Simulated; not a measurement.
Consider free-standing triangular Ni monolayer, spacing 2.778 A.

The cell holds 1 atom: 1 Ni. Its edges and angles: a = 2.778 Å, b = 2.778 Å, c = 14.000 Å, α = 90.0°, β = 90.0°, γ = 120.0°. model lattice. Vacuum lies along c.

```
Ni
1.0
     2.77800    0.00000    0.00000
    -1.38900    2.40582    0.00000
     0.00000    0.00000   14.00000
Ni
1
Direct
  0.00000 0.00000 0.50000
```

Level of theory: PBE; plane-wave spin-polarised DFT, collinear, PAW, exchange couplings from one run's states; PAW set soft_1. Settings: cutoff 420 eV, 14×14×1 k-mesh, Fermi-Dirac occupations, smearing width 0.1 eV, search for lower states off, 20×20×1 mesh for the sums, bands up to c18, PAW set soft 1, starting moments 1 μB. The run is spin-polarised. Functional: PBE. Couplings at constrained moments. The program's own search for lower states was off in the run that this rests on.

Adiabatic magnons with no anisotropy gap and no damping.

Question: Predict the magnon branches.

Without anisotropy a common turn of all spins costs nothing, so the lowest branch starts at zero at Γ. The highest branch reaches 387 meV on this path, between M and K. No branch goes negative on this path.

Magnon branches along the path, in meV:

| point | branch 1 |
| --- | --- |
| Γ | 0.0 |
| 0.45 of the way | 162.2 |
| M | 358.4 |
| 0.55 of the way | 387.4 |
| K | 346.1 |
| 0.45 of the way | 262.2 |
| Γ | 0.0 |

The magnon branches as a text plot (rows in meV):

```
  379.3 |                        *****
  363.2 |                    ****     **
  347.0 |                  **           *******
  330.9 |                **                    **
  314.8 |              **                        **
  298.6 |
  282.5 |
  266.3 |            **                            **
  250.2 |
  234.1 |
  217.9 |          **
  201.8 |                                            **
  185.6 |
  169.5 |        **
  153.3 |                                              **
  137.2 |
  121.1 |       *
  104.9 |
   88.8 |                                                ***
   72.6 |     **
   56.5 |
   40.4 |                                                   **
   24.2 |   **
    8.1 |***                                                  ***
         Γ                   M           K                      Γ
```

Run time: 24 s on 4 threads of Arm Neoverse V1, shared host (SCF, exchange couplings and bands, from a saved state, PBE, spin-polarised, Ni, 1 atom, k-mesh 14×14×1, cutoff 420 eV). The earlier runs whose files it reads are not counted.

[Logs and program files are shortened in this print: banners, set-up blocks, solver, clock and traceback lines can be left out without a mark of their own.]

[Logs are printed without paths, hosts, clocks, repeated set-up lines and the standing remarks that a program may print on its own settings, such as how far it seeks lower states.]

[Hosts, paths, dates, database ids (printed as entryN), source tags and the programs' standing remarks are cut or masked in the printed files.]

[Where a cell is said to come from a database of computed structures, the database is the Materials Project.]
